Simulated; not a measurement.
## Quasiparticle gap of TeWSe (2H monolayer)

Aim: the quasiparticle gap of TeWSe (2H monolayer), starting from PBEsol.

Calculated with an electronic-structure code; PBEsol, then G0W0 on it, plane waves, PAW.

Most raw output is cut from this account.

## (1) The starting structure

The cell holds 3 atoms: 1 W, 1 Se and 1 Te. Its edges and angles: a = 3.435 Å, b = 3.435 Å, c = 34.200 Å, α = 90.0°, β = 90.0°, γ = 120.0°. Vacuum lies along c.

As a file:

```cif
data_structure
_symmetry_space_group_name_H-M 'P 1'
_symmetry_Int_Tables_number 1
_cell_length_a 3.4350
_cell_length_b 3.4350
_cell_length_c 34.2000
_cell_angle_alpha 90.000
_cell_angle_beta 90.000
_cell_angle_gamma 120.000
_cell_volume 349.47
loop_
_atom_site_label
_atom_site_type_symbol
_atom_site_fract_x
_atom_site_fract_y
_atom_site_fract_z
_atom_site_occupancy
W1 W 0.33333 0.66667 0.50000 1
Se2 Se 0.66667 0.33333 0.55088 1
Te3 Te 0.66667 0.33333 0.44912 1
```

The start is a generated structure, not a measured one. At the settings of the band run the largest force is still 0.08 eV/Å. Spin-orbit coupling is left out unless a step names it. The Coulomb interaction is cut off across the vacuum.

The logs state that the PAW files were generated under PBE.

## (2) Relaxing the structure

The structure is relaxed first.

This step: DFT, PBEsol-D3(BJ), plane waves, PAW; PAW set soft_1.

input.yaml

```yaml
crystal:
  lattice:
    - [3.435, 0.0, 0.0]
    - [-1.7175, 2.974797262, 0.0]
    - [0.0, 0.0, 34.2]
  atoms:
    - { symbol: W, position: [0.3333333333, 0.6666666667, 0.5] }
    - { symbol: Se, position: [0.6666666667, 0.3333333333, 0.550877193] }
    - { symbol: Te, position: [0.6666666667, 0.3333333333, 0.449122807] }
  periodic: [true, true, false]
kpoints:
  mp_grid: { grid: [9, 9, 1] }
hamiltonian:
  xc: pbesol
  dispersion: d3bj
  pseudopotentials: { kind: paw, paw: { folder: soft_1 }, xc_functional: pbe }
scf:
  occupations: { method: fermi_dirac, width: 0.02 }
relax:
  f_tol: 0.01
  max_steps: 100
  cell: {}
```

The run is started by

```bash
> dft run input.yaml --threads 4 --pin off --max-ram 17510MiB --backend cpu --events-out ev --progress --plain --runs-dir out
```

The job ended after 20 s (4 threads of Arm Neoverse V1, shared host; peak memory 0.67 GiB; 75 s of CPU time).

Step by step:

| step | energy less that of the first step (eV) | largest force component (eV/Å) | volume (Å³) |
| --- | --- | --- | --- |
| 1 | 0.0000 | 3.1099 | 349.47 |
| 2 | 0.1350 | 4.2550 | 342.70 |
| 3 | -0.2391 | 0.5343 | 333.10 |
| 4 | -0.2555 | 0.2464 | 331.99 |
| 5 | -0.2573 | 0.0099 | 331.12 |
| 6* | -0.2564 | 0.0099 | 331.12 |

Relaxation steps marked * repeat the geometry before them on a plane-wave basis chosen anew for their cell, so energy and pressure can jump there. Relaxation step 2 was tried and not accepted.

The run keeps the 6 symmetry operations that it works with, so distortions that break them were not tested.

| cell as run | before | after | change |
| --- | --- | --- | --- |
| a (Å) | 3.435 | 3.344 | -2.7 % |
| b (Å) | 3.435 | 3.344 | -2.7 % |

The atoms that moved most (Å, along periodic axes as changes of fractional coordinates times the final cell, across vacuum about the mean position):

| atom | dx | dy | dz | length |
| --- | --- | --- | --- | --- |
| W1 | 0.000 | 0.000 | 0.083 | 0.083 |
| Te3 | 0.000 | 0.000 | -0.056 | 0.056 |
| Se2 | 0.000 | 0.000 | -0.027 | 0.027 |

Final coordinates:

```xyz
3
Lattice="3.3436 0.0000 0.0000 -1.6718 2.8956 0.0000 0.0000 0.0000 34.2000" Properties=species:S:1:pos:R:3
W     0.0000    1.9304   17.1833
Se    1.6718    0.9652   18.8130
Te    1.6718    0.9652   15.3037
```

## (3) The PBEsol band structure

Levels along a band path and on the mesh show where this functional puts the band edges.

This step: DFT, PBEsol, plane waves, PAW; PAW set soft_1.

The cell differs from the one that the last finished run ended in (c 34.200 → 30.200 Å).

input.yaml

```yaml
crystal:
  lattice:
    - [3.3435786038, 0.0, 0.0]
    - [-1.6717893019, 2.8956240105, 0.0]
    - [0.0, 0.0, 30.2]
  atoms:
    - { symbol: W, position: [0.3333333333, 0.6666666667, 0.5041386363] }
    - { symbol: Se, position: [0.6666666667, 0.3333333333, 0.5581009064] }
    - { symbol: Te, position: [0.6666666667, 0.3333333333, 0.4418990936] }
  periodic: [true, true, false]
kpoints:
  mp_grid: { grid: [6, 6, 1] }
  band_path:
    path:
      - [0, 0, 0]
      - [0.5, 0, 0]
      - [0.3333333333333, 0.3333333333333, 0]
      - [0, 0, 0]
    npoints: 10
hamiltonian:
  xc: pbesol
  pseudopotentials: { kind: paw, paw: { folder: soft_1 }, xc_functional: pbe }
scf:
  occupations: { method: fermi_dirac, width: 0.02 }
  n_extra_bands: 5
output:
  eigenvalues: true
  forces: true
  stress: true
  write_density: true
  write_potential: true
  elf: true
  volumetric_format: npy
```

It took 5.3 s on 4 threads; peak memory 0.62 GiB.

Numbers from this step:

| Quantity | Value |
| --- | --- |
| filled bands | 23 |
| gap | 1.468 eV |
| valence top at | K |
| conduction bottom at | k = (0.200, 0.200, 0.000) |
| least direct gap | 1.641 eV |
| cell height | 30.2 Å |
| thickness between outer atoms | 3.509 Å |
| ionisation potential (top face) | 5.306 eV |
| electron affinity (top face) | 3.838 eV |

Over mesh and path the gap is 1.468 eV, from k = (0.333, 0.333, 0.000) to k = (0.200, 0.200, 0.000). The least direct gap found is 1.641 eV, at k = (0.333, 0.333, 0.000). On the 6×6×1 mesh alone the same run gives 1.492 eV, so that mesh misses an edge of PBEsol: 1.492 − 1.468 = +0.024 eV. The program's warnings for this run: xc potential rough in thin density.

The electronic bands at the labelled points (eV, zero at the top of the highest nominally filled band):

| point | band 20 | band 21 | band 22 | band 23 | band 24 | band 25 | band 26 | band 27 |
| --- | --- | --- | --- | --- | --- | --- | --- | --- |
| Γ | -2.10 | -0.69 | -0.69 | -0.37 | 3.10 | 3.10 | 3.98 | 4.00 |
| halfway | -2.10 | -1.67 | -0.94 | -0.84 | 1.75 | 2.60 | 2.87 | 4.17 |
| M | -2.70 | -2.07 | -0.94 | -0.37 | 2.38 | 2.41 | 3.47 | 4.26 |
| halfway | -3.14 | -2.52 | -2.02 | -0.24 | 2.10 | 2.79 | 3.19 | 3.93 |
| K | -3.42 | -3.38 | -2.12 | 0.00 | 1.64 | 2.39 | 3.47 | 4.76 |
| halfway | -2.98 | -1.75 | -1.30 | -0.44 | 1.49 | 2.41 | 2.64 | 4.16 |
| Γ | -2.10 | -0.69 | -0.69 | -0.37 | 3.10 | 3.10 | 3.98 | 4.00 |

Electrostatic potential energy in the ca plane at fractional y = 0.333, with atoms of Se and Te within 0.2 Å of it. With pseudopotentials it is smooth inside the atoms' cores, unlike the true potential.

Ten even steps from '0' (-30 eV) to '9' (0 eV), each cell a mean:
```
99999999999862002677776323689999999999999999
99999999999730330378873364379999999999999999
99999999999712991178872698269999999999999999
99999999999721770278872586269999999999999999
99999999999850000577775232489999999999999999
99999999999975335776667656899999999999999999
99999999999988778764357888999999999999999999
99999999999998888753257899999999999999999999
99999999999987667765567778899999999999999999
```
Columns run along c (16.0 Å, from fractional 0.27 to 0.80 of the cell; values clipped at the 3rd and 97th percentile), rows up along a (3.3 Å). Atoms in or near the plane, at fractional coordinates: Se at (0.56, 0.67), Te at (0.44, 0.67).

Valence density in the ca plane at fractional y = 0.333, with atoms of Se and Te within 0.2 Å of it. It is the smooth field of the valence electrons, not physical close to the nuclei.

Ten steps, logarithmic in the rise over the least value, from '0' (0 e/Å³) to '9' (39 e/Å³), each cell a mean:
```
00000000000012222111111222100000000000000000
00000000000124664211112465210000000000000000
00000000000125775210012798310000000000000000
00000000000125774210112687310000000000000000
00000000000013442111112343210000000000000000
00000000000001111111111111100000000000000000
00000000000000011111211100000000000000000000
00000000000000000112211000000000000000000000
00000000000001111111111111000000000000000000
```
Columns run along c (16.0 Å, from fractional 0.27 to 0.80 of the cell), rows up along a (3.3 Å). Atoms in or near the plane, at fractional coordinates: Se at (0.56, 0.67), Te at (0.44, 0.67).

## (4) The quasiparticle correction

G0W0 replaces the xc potential by a self-energy built once from the orbitals of the start. Levels are corrected in the window of bands that the input names, at points of the mesh.

This step: G0W0 on PBEsol, plane waves, PAW; PAW set soft_1.

input.yaml, the sections that differ from step 3:

```yaml
kpoints:
  mp_grid: { grid: [6, 6, 1] }
scf:
  occupations: { method: fixed }
  convergence: { dr2_threshold: 1.0e-10 }
gw:
  n_empty_bands: 347
  ecut_chi: 65.0
  qp_bands: [v2, c2]
  qp_kpoints: band_edges
  screening: { model: contour_deformation }
# crystal, hamiltonian: as in step 3
# output: removed
```

It took 3.4 min on 4 threads; peak memory 3.1 GiB.

Numbers from this step:

```yaml
bands_summed: 370
plane_waves_in_the_screening_matrix: 339
q_points_in_the_mesh: 36
g0w0_gap_over_the_corrected_points: 2.064 eV
k_of_the_valence_top: 0.3333, 0.3333, 0
k_of_the_conduction_bottom: 0.1667, 0.1667, 0
starting_gap_on_the_mesh: 1.492 eV
z_at_the_valence_top: 0.7289
z_at_the_conduction_bottom: 0.7391
least_direct_g0w0_gap_over_the_corrected_points: 2.327 eV
```

Over all 7 irreducible mesh points the G0W0 gap is 2.064 eV, from k = (0.333, 0.333, 0.000) to k = (0.167, 0.167, 0.000). The PBEsol gap of this run on the mesh is 1.492 eV. The two states that bound the G0W0 gap lie that far apart at the start, so the correction of the gap is 2.064 − 1.492 = +0.572 eV.

Labels follow the order of the start: v1 is the top filled band, c1 the lowest empty one; levels that stay degenerate share a row, the window can cut a multiplet, doubted levels are not marked in this list, bands outside the window were not corrected, and the list may be a part of the corrected levels. Levels before and after the correction, in eV, zero at the valence-band top of each column:

|  | conduction bottom | valence top |
| --- | --- | --- |
| Kohn-Sham | 1.49 | 0.00 |
| G0W0 | 2.06 | 0.00 |

|  | level | occupation | energy (eV) |
| --- | --- | --- | --- |
| Kohn-Sham | (0.167 0.167 0) v2 | 2 | -1.300 |
| Kohn-Sham | (0.167 0.167 0) v1 | 2 | -0.443 |
| Kohn-Sham | (0.167 0.167 0) c1 | 0 | 1.492 |
| Kohn-Sham | (0.167 0.167 0) c2 | 0 | 2.414 |
| Kohn-Sham | (0.333 0.333 0) v2 | 2 | -2.118 |
| Kohn-Sham | (0.333 0.333 0) v1 | 2 | 0.000 |
| Kohn-Sham | (0.333 0.333 0) c1 | 0 | 1.641 |
| Kohn-Sham | (0.333 0.333 0) c2 | 0 | 2.388 |
| G0W0 | (0.167 0.167 0) v2 | 2 | -1.544 |
| G0W0 | (0.167 0.167 0) v1 | 2 | -0.481 |
| G0W0 | (0.167 0.167 0) c1 | 0 | 2.064 |
| G0W0 | (0.167 0.167 0) c2 | 0 | 3.062 |
| G0W0 | (0.333 0.333 0) v2 | 2 | -2.340 |
| G0W0 | (0.333 0.333 0) v1 | 2 | 0.000 |
| G0W0 | (0.333 0.333 0) c1 | 0 | 2.327 |
| G0W0 | (0.333 0.333 0) c2 | 0 | 3.010 |

The parts of the quasiparticle energy for the two states that bound the G0W0 gap, in eV on the run's own scale (QP = start + Σx + Σc − Vxc, with Σc at the quasiparticle energy):

| edge | k | band | start | Σx | Σc | Vxc | Z | QP |
| --- | --- | --- | --- | --- | --- | --- | --- | --- |
| valence top | (0.333, 0.333, 0.000) | 23 | −4.967 | −17.782 | 0.445 | −17.333 | 0.729 | −4.971 |
| conduction bottom | (0.167, 0.167, 0.000) | 24 | −3.474 | −12.874 | −3.284 | −16.726 | 0.739 | −2.907 |

## (5) Spin-orbit coupling

This run has two-component orbitals with spin-orbit coupling.

This step: DFT, PBEsol with spin-orbit coupling, plane waves, PAW; PAW set soft_1.

input.yaml

```yaml
crystal:
  lattice:
    - [3.3435786038, 0.0, 0.0]
    - [-1.6717893019, 2.8956240105, 0.0]
    - [0.0, 0.0, 30.2]
  atoms:
    - { symbol: W, position: [0.3333333333, 0.6666666667, 0.5041386363] }
    - { symbol: Se, position: [0.6666666667, 0.3333333333, 0.5581009064] }
    - { symbol: Te, position: [0.6666666667, 0.3333333333, 0.4418990936] }
  periodic: [true, true, false]
kpoints:
  mp_grid: { grid: [6, 6, 1] }
  band_path:
    path:
      - [0.0, 0.0, 0.0]
      - [0.5, 0.0, 0.0]
      - [0.3333333333, 0.3333333333, 0.0]
      - [0.2, 0.2, 0.0]
    npoints: 1
hamiltonian:
  xc: pbesol
  pseudopotentials: { kind: paw_fr, paw: { folder: soft_1 }, xc_functional: pbe }
scf:
  occupations: { method: fixed }
  n_extra_bands: 10
magnetization:
  noncollinear: true
  spin_orbit: true
output:
  eigenvalues: true
  forces: true
  stress: true
```

It took 17 s on 4 threads; peak memory 1.5 GiB; 67 s of CPU time.

Numbers from this step:

| Property | Result |
| --- | --- |
| gap | 1.148 eV |
| valence top at | K |
| conduction bottom at | k = (0.200, 0.200, 0.000) |
| least direct gap | 1.349 eV |
| cell height | 30.2 Å |
| thickness between outer atoms | 3.509 Å |
| ionisation potential (top face) | 5.073 eV |
| electron affinity (top face) | 3.925 eV |

Over mesh and listed points the gap is 1.148 eV, from k = (0.333, 0.333, 0.000) to k = (0.200, 0.200, 0.000). The least direct gap found is 1.349 eV, at k = (0.333, 0.333, 0.000). On the 6×6×1 mesh alone the same run gives 1.217 eV, so that mesh misses an edge of PBEsol+SOC: 1.217 − 1.148 = +0.069 eV. PBEsol+SOC against PBEsol: 1.148 − 1.468 = −0.320 eV, with the same mesh, set of files (read in its fully relativistic form for the spin-orbit run) and cutoff, and both edges at the same k points. The spin-orbit run sees mesh and listed points alone, so its gap is an upper bound: the coupling can move an edge off these points, the more so as this crystal has no centre of inversion, and the change over the zone, its sign included where it is small, is not known.

## (6) Side by side

Each gap is the least one over the points named; times are wall times on shared hosts, not benchmarks. A G0W0 time includes the run's own self-consistent start. Runs with listed points see these and the mesh alone, so an edge that moves elsewhere is missed. Rows marked * are further runs, not shown as steps, whose inputs differ from the G0W0 step on the same start in the columns given; solver thresholds can differ too.

| level | mesh | files, cutoff | bands summed, screening | points | gap (eV) | valence top | conduction bottom | least direct gap (eV) | time |
| --- | --- | --- | --- | --- | --- | --- | --- | --- | --- |
| PBEsol | 6×6×1 | soft_1 PAW, 420 eV | - | mesh and path | 1.468 | (0.333, 0.333, 0.000) | (0.200, 0.200, 0.000) | 1.641 | 5.3 s |
| PBEsol+SOC | 6×6×1 | soft_1 PAW, 420 eV | - | mesh and listed points | 1.148 | (0.333, 0.333, 0.000) | (0.200, 0.200, 0.000) | 1.349 | 17 s |
| G0W0@PBEsol* | 6×6×1 | soft_1 PAW, 420 eV | 166, 36 eV | all 7 irreducible mesh points | 2.044 | (0.333, 0.333, 0.000) | (0.167, 0.167, 0.000) | 2.350 | 45 s |
| G0W0@PBEsol | 6×6×1 | soft_1 PAW, 420 eV | 370, 65 eV | all 7 irreducible mesh points | 2.064 | (0.333, 0.333, 0.000) | (0.167, 0.167, 0.000) | 2.327 | 3.4 min |

## (7) What came out

| Item | Value |
| --- | --- |
| PBEsol gap over mesh and path | 1.468 eV, from k = (0.333, 0.333, 0.000) to k = (0.200, 0.200, 0.000) |
| G0W0@PBEsol gap over all 7 irreducible mesh points | 2.064 eV, from k = (0.333, 0.333, 0.000) to k = (0.167, 0.167, 0.000) |
| PBEsol+SOC gap over mesh and listed points | 1.148 eV |
| GW settings | 6×6×1 mesh, 347 empty bands, screening to 65 eV, PAW set soft_1 files |
| known limits | finite bands, screening cutoff and k mesh; no spin-orbit coupling in G0W0; screening cutoff under 40 eV in some runs |

What this shows: Over all 7 irreducible mesh points the G0W0 gap is 2.064 eV, from k = (0.333, 0.333, 0.000) to k = (0.167, 0.167, 0.000). The PBEsol gap of this run on the mesh is 1.492 eV. The two states that bound the G0W0 gap lie that far apart at the start, so the correction of the gap is 2.064 − 1.492 = +0.572 eV. The valence state moves by −4.971 − (−4.967) = −0.004 eV and the conduction state by −2.907 − (−3.474) = +0.567 eV, on the run's own scale; with 166 bands the edge states move by +0.296 and +0.848 eV, so the split between the edges depends on the bands and cutoff. Over mesh and path, PBEsol puts the conduction bottom at k = (0.200, 0.200, 0.000), where no G0W0 correction was computed. The G0W0 gap over the whole zone is therefore not known from this run; at its settings it can only be equal to or under the 2.064 eV found, and no correction is carried over from another point. For the start itself the gap is 1.468 eV over mesh and path and 1.492 eV on the mesh of the G0W0 run. From 166 bands and 36 eV to 370 bands and 65 eV the gap moves by 2.064 − 2.044 = +0.020 eV; bands and screening cutoff rise together, so their parts are not told apart. Two runs can't test a law of convergence, so the limit is not known. PBEsol+SOC against PBEsol: 1.148 − 1.468 = −0.320 eV, with the same mesh, set of files (read in its fully relativistic form for the spin-orbit run) and cutoff, and both edges at the same k points. The spin-orbit run sees mesh and listed points alone, so its gap is an upper bound: the coupling can move an edge off these points, the more so as this crystal has no centre of inversion, and the change over the zone, its sign included where it is small, is not known. What spin-orbit coupling does to the G0W0 levels was not computed, so no sum with the G0W0 gap is formed. The G0W0 runs are scalar-relativistic. No pair of G0W0 runs that differ in the mesh alone is shown (6×6×1 is a supercell whose nearest images lie 20 Å apart), so the error from the mesh is not known here. G0W0 is shown with one set of atomic data (soft_1 PAW), so the error from the files is not known here. A screening cutoff under 40 eV is crude: G0W0@PBEsol with 166 bands at 36 eV.

[Paths, hosts, dates, memory and timing lines, banners, echoed tables and standing remarks are left out of the program output.]

[Logs are printed without paths, hosts, clocks, repeated set-up lines and the standing remarks that a program may print on its own settings, such as how far it seeks lower states.]

[Runs of the session that timed out or met a known fault of the program may be left out.]

[Cells called generated may have been cut or substituted from an entry of the Crystallography Open Database or the Materials Project.]

[Hosts, paths, dates, database ids (printed as entryN), source tags and the programs' standing remarks are cut or masked in the printed files.]
